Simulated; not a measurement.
# Br on Ni(111): change of the work function

How does Br on the fcc site change the work function of Ni(111) as the layer fills?

Program: an electronic-structure code. Level of theory: plane-wave DFT, PBE, built-in PAW. Results are calculated unless marked as measured.

### Step 1. Set-up

The cell holds 4 atoms: 4 Ni. Cell: a = 2.489 Å, b = 2.489 Å, c = 24.097 Å, α = 90.0°, β = 90.0°, γ = 60.0°. Vacuum lies along c.

### Step 2. The clean slab

The bare slab comes first, as the zero from which every change is counted. The two lowest layers are held at bulk places and the upper ones relax. The dipole correction removes the false field that a one-sided slab makes across the periodic vacuum, so each face gets a flat vacuum level of its own.

input.yaml

```yaml
crystal:
  lattice:
    - [2.4890158698, 0.0, 0.0]
    - [1.2445079349, 2.1555509736, 0.0]
    - [0.0, 0.0, 24.0968188426]
  atoms:
    - { symbol: Ni, position: [0.0, 0.0, 0.3734932839], spin: 0.7 }
    - { symbol: Ni, position: [0.3333333333, 0.3333333333, 0.4578310946], spin: 0.7 }
    - { symbol: Ni, position: [0.6666666667, 0.6666666667, 0.5421689054], spin: 0.7 }
    - { symbol: Ni, position: [0.0, 0.0, 0.6265067161], spin: 0.7 }
magnetization:
  spin_polarized: true
kpoints:
  mp_grid: { grid: [12, 12, 1] }
hamiltonian:
  xc: pbe
scf:
  occupations: { method: fermi_dirac, width: 0.1 }
  convergence: { dr2_threshold: 1.0e-08 }
efield:
  axis: 3
  dipole_correction: true
  ramp_position: 0.97
  ramp_width: 0.06
relax:
  f_tol: 0.02
  max_steps: 60
  constraints: [{ sites: [0, 1] }]
output:
  write_potential: true
  write_density: true
  volumetric_format: npy
```

The run is started by

```console
$ dft run input.yaml --threads 4 --pin off --max-ram 6144MiB --backend cpu --events-out ev --progress --plain --runs-dir out
```

Numbers of over 12 decimals in the logs are rounded to 6 here.

The log of the run:

```text
Engine: dft, aarch64-unknown-linux-gnu
Pseudopotentials: kind: paw
Pseudopotential: Ni, paw, valence charge 18, recommended cutoff 420 eV (normal), Ni.paw
Functional definition: PBE
  parameter kappa = 0.804
  parameter beta = 0.066725
  exchange = pbe_x(kappa = kappa, mu = beta*pi^2/3)
  correlation = pbe_c(beta = beta)
Crystal: 4 atoms, lattice volume = 129.284 Å³
Basis set: ecut = 420 eV, 2439 PW (Γ), exchange–correlation on 36×36×324 points (8 copies of the dense FFT grid, shifted against one another)
Bands: 45, of which v1, the nominal top of the filled ones, is band 36 counted from 1 (35 counted from 0)
Symmetry: 6 space group operations
k-points: 19 of 144 (time reversal used)
Non-local potential: Ni, projectors of the file, l = 0: 3, l = 1: 2, l = 2: 3, l = 3: 1
PAW form: soft (Blöchl's): semilocal exchange-correlation on the pseudo side does not see the compensation charge
PAW one-centre angular grid: Ni, 590 points (default); XC on 64 Gauss nodes
Initial density: superposition of atomic densities (neutral atoms: chi_scale 0, normalization atom)
Starting moments: Σ|m| = 2.8 μB on 4 of 4 sites
Initial wavefunctions: pseudopotential atomic-orbital guess
Functional: x = pbe(κ = 0.804, μ = 0.219515), c = pbe(β = 0.066725)
SCF iter   1: F=—  HF=-23353.905145 eV  |F-HF|=—  |Δ(HF+E_count)|=         —  Δρ=2.86e-2 (↑1.12e-2 ↓2.86e-2)  dr2=2.62e0  dr2_m=2.76e-1  M=2.997 μB ∫|m|=3.146 μB  β_m=1.00  ethr=3.10e-3  p=0.000 e·Å  D=3.58e-13 V/Å  ΔV_dip=-0.00 eV  dr2_dipole=4.80e-7  V_vac-E_F(+/−)=7.25/7.25 eV  ⟨swp⟩=10.9  Hψ=8806  notcnv=0  defer=16
Mixer restart at iter 1: flushing history
efield: sawtooth ramp at fractional position 0.9700 (set: `efield.ramp_position`, or a place that a band, a saddle search or an elastic batch's reference lends), width 0.0600; the density the first Hamiltonian is built on has a dipole p = 0.000 e·Å; the dipole correction subtracts the counter field D = 3.58e-13 V/Å, which shifts the + side's vacuum level by -0.00 eV against the − side's; the planar-averaged density in the ramp window peaks in size at 7.6e-6 e/Å³
preconditioner: auto → LDOS  [metal: Δε(μ)=0.005 eV  Ē_g=7.174 eV  σ=0.100 eV  W_gap=0.01  n_scr=18 (ndim 8)  ℏωp=20.7 eV  f_vac=0.604  D(μ)=7.90/eV (n_scr^D=102)]
spin=Collinear: LDOS preconditioning applied to the charge; magnetization (m = ρ↑ − ρ↓) channel mixes plain (no charge-response kernel on spin).
SCF iter   2: F=—  HF=-23354.537091 eV  |F-HF|=—  |Δ(HF+E_count)|=   6.32e-1  Δρ=1.21e-2 (↑1.21e-2 ↓9.37e-3)  dr2=4.70e-1  dr2_m=6.08e-3  M=2.950 μB ∫|m|=3.239 μB  β_m=0.32  ethr=3.10e-3  p=-0.000 e·Å  D=-1.18e-5 V/Å  ΔV_dip=0.00 eV  dr2_dipole=1.68e-7  V_vac-E_F(+/−)=6.45/6.45 eV  ⟨swp⟩=2.3  Hψ=2954  notcnv=0  defer=39
density mixer auto → msr1: a metal under ldos (density of states about μ 3.85 of a free-electron gas's, 18 screened modes)
SCF iter   3: F=—  HF=-23355.900691 eV  |F-HF|=—  |Δ(HF+E_count)|=    1.36e0  Δρ=6.31e-3 (↑6.31e-3 ↓4.98e-3)  dr2=1.22e-1  dr2_m=5.55e-3  M=2.942 μB ∫|m|=3.263 μB  β_m=0.52  ethr=6.53e-4  p=-0.000 e·Å  D=-2.13e-7 V/Å  ΔV_dip=0.00 eV  dr2_dipole=6.03e-9  V_vac-E_F(+/−)=6.01/6.01 eV  ⟨swp⟩=3.0  Hψ=2841  notcnv=0  defer=40
SCF iter   4: F=—  HF=-23357.393574 eV  |F-HF|=—  |Δ(HF+E_count)|=         —  Δρ=6.98e-3 (↑4.12e-3 ↓6.98e-3)  dr2=1.03e-1  dr2_m=3.75e-3  M=2.826 μB ∫|m|=3.215 μB  β_m=0.52  ethr=1.70e-4  p=-0.000 e·Å  D=-2.46e-6 V/Å  ΔV_dip=0.00 eV  dr2_dipole=3.15e-9  V_vac-E_F(+/−)=5.44/5.44 eV  ⟨swp⟩=3.7  Hψ=3872  notcnv=0  defer=38
SCF iter   5: F=—  HF=-23357.642354 eV  |F-HF|=—  |Δ(HF+E_count)|=   2.49e-1  Δρ=4.88e-3 (↑1.50e-3 ↓4.88e-3)  dr2=3.19e-2  dr2_m=5.57e-3  M=2.736 μB ∫|m|=3.135 μB  β_m=0.76  ethr=1.43e-4  p=0.000 e·Å  D=1.02e-6 V/Å  ΔV_dip=-0.00 eV  dr2_dipole=4.32e-9  V_vac-E_F(+/−)=5.26/5.26 eV  ⟨swp⟩=2.4  Hψ=2763  notcnv=0  defer=40
SCF iter   6: F=—  HF=-23357.693928 eV  |F-HF|=—  |Δ(HF+E_count)|=   5.16e-2  Δρ=2.88e-3 (↑1.47e-3 ↓2.88e-3)  dr2=1.26e-2  dr2_m=1.52e-3  M=2.669 μB ∫|m|=3.070 μB  β_m=0.86  ethr=4.44e-5  p=-0.000 e·Å  D=-5.89e-6 V/Å  ΔV_dip=0.00 eV  dr2_dipole=2.14e-8  V_vac-E_F(+/−)=5.15/5.15 eV  ⟨swp⟩=2.2  Hψ=2708  notcnv=0  defer=40
SCF iter   7: F=—  HF=-23357.694448 eV  |F-HF|=—  |Δ(HF+E_count)|=   5.20e-4  Δρ=2.31e-3 (↑1.35e-3 ↓2.31e-3)  dr2=9.68e-3  dr2_m=5.46e-4  M=2.662 μB ∫|m|=3.065 μB  β_m=0.72  ethr=1.75e-5  p=0.000 e·Å  D=1.37e-5 V/Å  ΔV_dip=-0.00 eV  dr2_dipole=5.06e-8  V_vac-E_F(+/−)=5.06/5.06 eV  ⟨swp⟩=2.7  Hψ=3609  notcnv=0  defer=46
SCF iter   8: F=—  HF=-23357.693229 eV  |F-HF|=—  |Δ(HF+E_count)|=   1.22e-3  Δρ=4.06e-4 (↑1.85e-4 ↓4.06e-4)  dr2=3.64e-4  dr2_m=1.71e-5  M=2.660 μB ∫|m|=3.064 μB  β_m=0.68  ethr=1.34e-5  p=-0.000 e·Å  D=-3.62e-6 V/Å  ΔV_dip=0.00 eV  dr2_dipole=1.02e-8  V_vac-E_F(+/−)=5.09/5.09 eV  ⟨swp⟩=2.0  Hψ=2577  notcnv=0  defer=48
SCF iter   9: F=—  HF=-23357.693190 eV  |F-HF|=—  |Δ(HF+E_count)|=   3.90e-5  Δρ=1.79e-4 (↑7.00e-5 ↓1.79e-4)  dr2=3.02e-5  dr2_m=1.70e-5  M=2.661 μB ∫|m|=3.067 μB  β_m=0.69  ethr=5.05e-7  p=0.000 e·Å  D=3.89e-6 V/Å  ΔV_dip=-0.00 eV  dr2_dipole=1.53e-8  V_vac-E_F(+/−)=5.09/5.09 eV  ⟨swp⟩=3.2  Hψ=3585  notcnv=0  defer=48
SCF iter  10: F=—  HF=-23357.693186 eV  |F-HF|=—  |Δ(HF+E_count)|=   3.73e-6  Δρ=5.06e-5 (↑4.29e-5 ↓5.06e-5)  dr2=1.84e-6  dr2_m=2.32e-6  M=2.661 μB ∫|m|=3.067 μB  β_m=0.80  ethr=4.19e-8  p=-0.000 e·Å  D=-3.67e-6 V/Å  ΔV_dip=0.00 eV  dr2_dipole=5.53e-9  V_vac-E_F(+/−)=5.08/5.08 eV  ⟨swp⟩=2.1  Hψ=2621  notcnv=0  defer=48
SCF iter  11: F=—  HF=-23357.693187 eV  |F-HF|=—  |Δ(HF+E_count)|=   9.70e-7  Δρ=2.05e-5 (↑1.28e-5 ↓2.05e-5)  dr2=6.07e-7  dr2_m=1.91e-7  M=2.661 μB ∫|m|=3.067 μB  β_m=0.87  ethr=2.55e-9  p=0.000 e·Å  D=7.88e-6 V/Å  ΔV_dip=-0.00 eV  dr2_dipole=2.87e-8  V_vac-E_F(+/−)=5.08/5.08 eV  ⟨swp⟩=2.1  Hψ=2535  notcnv=0  defer=48
SCF iter  12: F=—  HF=-23357.693187 eV  |F-HF|=—  |Δ(HF+E_count)|=   2.51e-7  Δρ=1.80e-5 (↑1.51e-5 ↓1.80e-5)  dr2=9.33e-7  dr2_m=1.72e-8  M=2.661 μB ∫|m|=3.067 μB  β_m=0.65  ethr=8.43e-10  p=-0.000 e·Å  D=-1.24e-5 V/Å  ΔV_dip=0.00 eV  dr2_dipole=7.47e-8  V_vac-E_F(+/−)=5.08/5.08 eV  ⟨swp⟩=2.5  Hψ=3401  notcnv=0  defer=48
SCF iter  13: F=—  HF=-23357.693187 eV  |F-HF|=—  |Δ(HF+E_count)|=   2.13e-7  Δρ=3.08e-6 (↑2.15e-6 ↓3.08e-6)  dr2=3.91e-8  dr2_m=2.54e-9  M=2.661 μB ∫|m|=3.067 μB  β_m=0.82  ethr=8.43e-10  p=-0.000 e·Å  D=-2.09e-6 V/Å  ΔV_dip=0.00 eV  dr2_dipole=9.96e-9  V_vac-E_F(+/−)=5.08/5.08 eV  ⟨swp⟩=2.1  Hψ=2507  notcnv=0  defer=48
[...]
density mixer auto → msr1: a metal under ldos (density of states about μ 3.54 of a free-electron gas's, 18 screened modes)
SCF iter   3: F=—  HF=-23357.695252 eV  |F-HF|=—  |Δ(HF+E_count)|=   3.47e-6  Δρ=3.61e-4 (↑3.61e-4 ↓2.26e-4)  dr2=1.98e-4  dr2_m=3.76e-5  M=2.664 μB ∫|m|=3.069 μB  β_m=0.44  ethr=1.15e-6  p=0.001 e·Å  D=1.05e-3 V/Å  ΔV_dip=-0.03 eV  dr2_dipole=3.96e-5  V_vac-E_F(+/−)=5.05/5.08 eV  ⟨swp⟩=1.8  Hψ=2163  notcnv=0  defer=48
SCF iter   4: F=—  HF=-23357.695307 eV  |F-HF|=—  |Δ(HF+E_count)|=   5.46e-5  Δρ=1.71e-4 (↑1.71e-4 ↓1.57e-4)  dr2=3.30e-5  dr2_m=2.06e-5  M=2.663 μB ∫|m|=3.067 μB  β_m=0.46  ethr=2.74e-7  p=0.001 e·Å  D=8.26e-4 V/Å  ΔV_dip=-0.02 eV  dr2_dipole=2.43e-8  V_vac-E_F(+/−)=5.06/5.08 eV  ⟨swp⟩=1.5  Hψ=1921  notcnv=0  defer=48
SCF iter   5: F=—  HF=-23357.695322 eV  |F-HF|=—  |Δ(HF+E_count)|=   1.50e-5  Δρ=7.39e-5 (↑5.22e-5 ↓7.39e-5)  dr2=5.11e-6  dr2_m=4.02e-6  M=2.662 μB ∫|m|=3.067 μB  β_m=0.61  ethr=4.58e-8  p=0.000 e·Å  D=6.00e-4 V/Å  ΔV_dip=-0.01 eV  dr2_dipole=8.35e-7  V_vac-E_F(+/−)=5.07/5.08 eV  ⟨swp⟩=2.1  Hψ=2952  notcnv=0  defer=48
SCF iter   6: F=—  HF=-23357.695328 eV  |F-HF|=—  |Δ(HF+E_count)|=   6.07e-6  Δρ=4.54e-5 (↑4.33e-5 ↓4.54e-5)  dr2=5.56e-6  dr2_m=7.72e-7  M=2.661 μB ∫|m|=3.066 μB  β_m=0.57  ethr=7.10e-9  p=0.000 e·Å  D=4.49e-4 V/Å  ΔV_dip=-0.01 eV  dr2_dipole=1.56e-7  V_vac-E_F(+/−)=5.07/5.08 eV  ⟨swp⟩=3.1  Hψ=3518  notcnv=0  defer=48
SCF iter   7: F=—  HF=-23357.695328 eV  |F-HF|=—  |Δ(HF+E_count)|=   4.70e-7  Δρ=2.52e-5 (↑2.52e-5 ↓1.49e-5)  dr2=2.59e-6  dr2_m=2.45e-7  M=2.661 μB ∫|m|=3.065 μB  β_m=0.52  ethr=7.10e-9  p=0.000 e·Å  D=3.65e-4 V/Å  ΔV_dip=-0.01 eV  dr2_dipole=9.20e-7  V_vac-E_F(+/−)=5.07/5.08 eV  ⟨swp⟩=2.1  Hψ=2796  notcnv=0  defer=48
SCF iter   8: F=—  HF=-23357.695328 eV  |F-HF|=—  |Δ(HF+E_count)|=   1.08e-7  Δρ=1.02e-5 (↑9.82e-6 ↓1.02e-5)  dr2=4.18e-8  dr2_m=1.01e-7  M=2.661 μB ∫|m|=3.065 μB  β_m=0.69  ethr=3.59e-9  p=0.000 e·Å  D=3.80e-4 V/Å  ΔV_dip=-0.01 eV  dr2_dipole=2.27e-9  V_vac-E_F(+/−)=5.07/5.08 eV  ⟨swp⟩=2.4  Hψ=2355  notcnv=0  defer=48
SCF iter   9: F=—  HF=-23357.695329 eV  |F-HF|=—  |Δ(HF+E_count)|=   1.88e-7  Δρ=4.90e-6 (↑4.07e-6 ↓4.90e-6)  dr2=1.37e-7  dr2_m=1.16e-8  M=2.660 μB ∫|m|=3.065 μB  β_m=0.62  ethr=5.81e-11  p=0.000 e·Å  D=3.76e-4 V/Å  ΔV_dip=-0.01 eV  dr2_dipole=2.33e-9  V_vac-E_F(+/−)=5.07/5.08 eV  ⟨swp⟩=3.1  Hψ=3695  notcnv=0  defer=48
SCF iter  10: F=—  HF=-23357.695329 eV  |F-HF|=—  |Δ(HF+E_count)|=   1.76e-9  Δρ=2.50e-6 (↑2.50e-6 ↓2.27e-6)  dr2=2.53e-8  dr2_m=3.14e-9  M=2.660 μB ∫|m|=3.065 μB  β_m=0.56  ethr=5.81e-11  p=0.000 e·Å  D=3.70e-4 V/Å  ΔV_dip=-0.01 eV  dr2_dipole=7.75e-9  V_vac-E_F(+/−)=5.07/5.08 eV  ⟨swp⟩=2.3  Hψ=3262  notcnv=0  defer=48
SCF iter  11: F=—  HF=-23357.695329 eV  |F-HF|=—  |Δ(HF+E_count)|=   3.96e-9  Δρ=1.37e-6 (↑1.37e-6 ↓1.25e-6)  dr2=3.07e-9  dr2_m=1.07e-9  M=2.660 μB ∫|m|=3.065 μB  β_m=0.56  ethr=3.52e-11  p=0.000 e·Å  D=3.74e-4 V/Å  ΔV_dip=-0.01 eV  dr2_dipole=4.12e-10  V_vac-E_F(+/−)=5.07/5.08 eV  ⟨swp⟩=2.0  Hψ=2494  notcnv=0  defer=48
SCF iter  12: F=—  HF=-23357.695329 eV  |F-HF|=—  |Δ(HF+E_count)|=  3.27e-11  Δρ=9.58e-7 (↑9.58e-7 ↓4.74e-7)  dr2=1.33e-9  dr2_m=5.63e-10  M=2.660 μB ∫|m|=3.065 μB  β_m=0.78  ethr=4.27e-12  p=0.000 e·Å  D=3.75e-4 V/Å  ΔV_dip=-0.01 eV  dr2_dipole=6.93e-11  V_vac-E_F(+/−)=5.07/5.08 eV  ⟨swp⟩=2.1  Hψ=2475  notcnv=0  defer=48
SCF iter  13: F=—  HF=-23357.695329 eV  |F-HF|=—  |Δ(HF+E_count)|=   1.54e-9  Δρ=2.68e-6 (↑4.01e-7 ↓2.68e-6)  dr2=1.69e-8  dr2_m=1.71e-9  M=2.660 μB ∫|m|=3.065 μB  β_m=0.89  ethr=1.84e-12  p=0.000 e·Å  D=3.77e-4 V/Å  ΔV_dip=-0.01 eV  dr2_dipole=1.12e-11  V_vac-E_F(+/−)=5.07/5.08 eV  ⟨swp⟩=2.0  Hψ=2430  notcnv=0  defer=48
SCF iter  14: F=-23357.695329 eV  HF=-23357.695329 eV  |F-HF|=3.15e-9  |Δ(HF+E_count)|=  7.89e-10  Δρ=9.53e-7 (↑4.16e-7 ↓9.53e-7)  dr2=3.21e-9  dr2_m=1.09e-10  M=2.660 μB ∫|m|=3.065 μB  ethr=1.84e-12  p=0.000 e·Å  D=3.78e-4 V/Å  ΔV_dip=-0.01 eV  dr2_dipole=6.19e-10  V_vac-E_F(+/−)=5.07/5.08 eV  ⟨swp⟩=6.3  Hψ=10600  notcnv=0
SCF 3 converged in 14 iterations: F = -23357.695329 eV  dr2 = 3.21e-9
relax step   3: F+E_penalty+E_count = -23357.69532856 eV  Δ(F+E_penalty+E_count) = -7.170e-4 eV  max|allowed force component| = 2.492e-3 eV/Å  Δτ_max = 0.0193 Å  (14 SCF iters, accepted)
NSCF: frozen V_eff on 19 k-points
the band table was solved once a step of the walk had ended and its energy, with any forces and stress, was formed, with the checks that follow a solve (9208 applications of the Hamiltonian). They found nothing against the state; the energy, forces and stress were not computed again (output.eigenvalues in the input reference)
WARN: The output density's exchange-correlation potential varies sharply where the density is thin. Do not read a vacuum level from v_tot or v_xc, or from such a field of the output density. On a cell that repeats whose density bears no net charge and no dipole along the vacuum's axis use v_es (v_loc + v_h of the components); under efield.dipole_correction with no amplitude use v_es + v_field, which holds any externa [...]
SCF converged after 14 iterations
Magnetization: 2.6604 μB (37.3302 up, 34.6698 down)
Absolute magnetization: 3.0681 μB (∫|ρ↑−ρ↓|, with the PAW one-centre terms)
Spin contamination: 0.0397 ħ² per cell (⟨S²⟩ above its minimum at these occupations)
Per-site moments (μB) at R_I (Å): [(0.697093, 1.026719), (0.715500, 1.024444), (0.716982, 1.017614), (0.700574, 1.017614)]
Free energy (F): -23357.695329 eV
Harris-Foulkes:  -23357.695329 eV  (|F-HF|=3.15e-9)
Internal energy: -23357.459514 eV  (E = F + TS)
E sigma→0 (E₀):  -23357.577421 eV
Entropy (-TS):   -0.235815 eV (-58.954 meV/atom)
Fermi energy:    2.806611 eV
Dipole field:    D = 0.000420 V/Å  (p = 0.000300 e·Å, saw-weighted, corrected)
Work function:   Φ+ = 5.0720 eV   Φ− = 5.0821 eV
Levels:          The Fermi level and band energies are counted from a zero that moves with the ramp; work functions are not
--- Per-component energies (eV) ---
  E_band       = -2233.047890
  E_kinetic    = 1126.070206
  E_local      = -172553.846970  (includes V_loc(G=0)·N_el)
  E_nonlocal   = 2547.333296
  E_hartree    = 84594.354199
  E_xc         = -336.334423
  E_vxc        = -433.429848  (∫ρ·V_xc dr)
  E_paw        = -6522.740071  (= ΣΔE_a)
  E_vpaw       = -2107.890488  (= ΣTr[D̂ρ^β])
  E_aug_tail   = 0.002094  (compensation charges beyond the density's cutoff)
  E_efield     = 0.000000  (sawtooth field / dipole correction)
  E_vefield    = 0.000307  (∫n·V_field dr)
  E_ewald      = 67787.702154
  E_smearing   = -0.235815  (= −TS)
  E_closure    = -0.000000  (closes the sum)
  Σ components = -23357.695329   (vs F -23357.695329, Δ=0.00e0)
--- Forces (eV/Å), atoms counted from 1 ---
  atom   1  Ni    -0.00000000    -0.00000000     0.14360102
  atom   2  Ni    -0.00000000     0.00000000    -0.14452175
  atom   3  Ni     0.00000000    -0.00000000    -0.00158484
  atom   4  Ni     0.00000000     0.00000000     0.00249224
  max |Σ_I F_I| component: 1.33e-5 eV/Å
--- Band table (eV; the first three rows and the last of 38) ---
  k-point 0 ↑: bands = [... 32 lower, 1.4980, 1.6464, 1.6464, 2.0208, 2.0208, 2.1301, 2.1788, 2.1788, ... 5 higher]
  k-point 1 ↑: bands = [... 32 lower, 1.4402, 1.5080, 1.6627, 1.6938, 1.8504, 2.0182, 2.1827, 2.7997, ... 5 higher]
  k-point 2 ↑: bands = [... 32 lower, 1.2167, 1.3936, 1.5035, 1.6730, 2.0108, 2.1822, 2.1914, 3.6577, ... 5 higher]
  k-point 18 ↓: bands = [... 32 lower, 2.7441, 2.8850, 2.8850, 2.8927, 7.8453, 8.0826, 8.0958, 8.8517, ... 5 higher]
--- Relaxed structure (3 steps of the walk, 3 accepted, 0 SCFs on fresh bases) ---
  F+E_penalty+E_count = -23357.69532856 eV   max|allowed force component| = 2.492e-3 eV/Å
  atoms:
    - { symbol: Ni, position: [0.0, 0.0, 0.373493] }
    - { symbol: Ni, position: [0.333333, 0.333333, 0.4578310946] }
    - { symbol: Ni, position: [0.666667, 0.666667, 0.541888] }
    - { symbol: Ni, position: [0, 0.0, 0.625102] }
```

Wall time 28 s (4 threads of Arm Neoverse V1, shared host); peak memory 0.53 GiB; 1.8 min of CPU time.

Step by step:

```tsv
step	energy less that of the first step (eV)	largest force component (eV/Å)
1	0.0000	0.1468
2	-0.0014	0.0868
3	-0.0021	0.0025
```

Forces are held to the 6 operations that the run works with; a distortion that breaks them can't arise in this run.

The atoms that moved most (Å):

```tsv
atom	dx	dy	dz	length
Ni4	0.000	0.000	-0.034	0.034
Ni3	0.000	0.000	-0.007	0.007
```

The relaxed structure:

```cif
data_structure
_symmetry_space_group_name_H-M 'P 1'
_symmetry_Int_Tables_number 1
_cell_length_a 2.4890
_cell_length_b 2.4890
_cell_length_c 24.0968
_cell_angle_alpha 90.000
_cell_angle_beta 90.000
_cell_angle_gamma 60.000
_cell_volume 129.28
loop_
_atom_site_label
_atom_site_type_symbol
_atom_site_fract_x
_atom_site_fract_y
_atom_site_fract_z
_atom_site_occupancy
Ni1 Ni 0.00000 0.00000 0.37349 1
Ni2 Ni 0.33333 0.33333 0.45783 1
Ni3 Ni 0.66667 0.66667 0.54189 1
Ni4 Ni 0.00000 0.00000 0.62510 1
```

This step gave:

* energy at zero smearing: -23357.5774 eV
* total moment: 2.660 μB
* site moments: 0.6971, 0.7155, 0.7170, 0.7006 μB
* work function, upper face: 5.072 eV
* dipole along the normal: 3.00e-4 e·Å

Running mean over 2.032 Å of the planar mean; the ramp of the sawtooth is left out. The electron's electrostatic potential energy less the Fermi level by z:

```tsv
z (Å)	electron's electrostatic potential energy less the Fermi level (eV)
3.0	5.08
3.5	5.08
4.0	5.08
4.5	5.08
5.0	5.08
5.5	5.07
6.0	5.03
6.5	4.90
7.0	4.40
7.5	2.24
8.0	-3.19
8.5	-8.38
9.0	-10.0
9.5	-10.3
10.0	-10.3
10.5	-10.4
11.0	-10.4
11.5	-10.4
12.0	-10.5
12.5	-10.5
13.0	-10.4
13.5	-10.5
14.0	-10.6
14.5	-10.5
15.0	-10.2
15.5	-8.78
16.0	-3.97
16.5	1.74
17.0	4.26
17.5	4.85
18.0	5.01
18.5	5.06
19.0	5.07
19.5	5.07
20.0	5.07
20.5	5.07
21.0	5.07
```

Site moment by atom:

```tsv
atom	site moment (μB)
Ni1	0.697
Ni2	0.716
Ni3	0.717
Ni4	0.701
```

The relaxation took 3 steps and lowered the energy by 0.0021 eV; the largest force on the free atoms ends at 0.0025 eV/Å.

The work function of the upper face is 5.07 eV.

[end of part 1 of 3]

[Logs are printed without paths, hosts, clocks, repeated set-up lines and the standing remarks that a program may print on its own settings, such as how far it seeks lower states.]

[Hosts, paths, dates, database ids (printed as entryN), source tags and the programs' standing remarks are cut or masked in the printed files.]

[Maps of the electrostatic potential energy from the program leave out the sawtooth potential of an applied field or a dipole correction, so their vacuum need not be flat; planar profiles and work functions include it.]
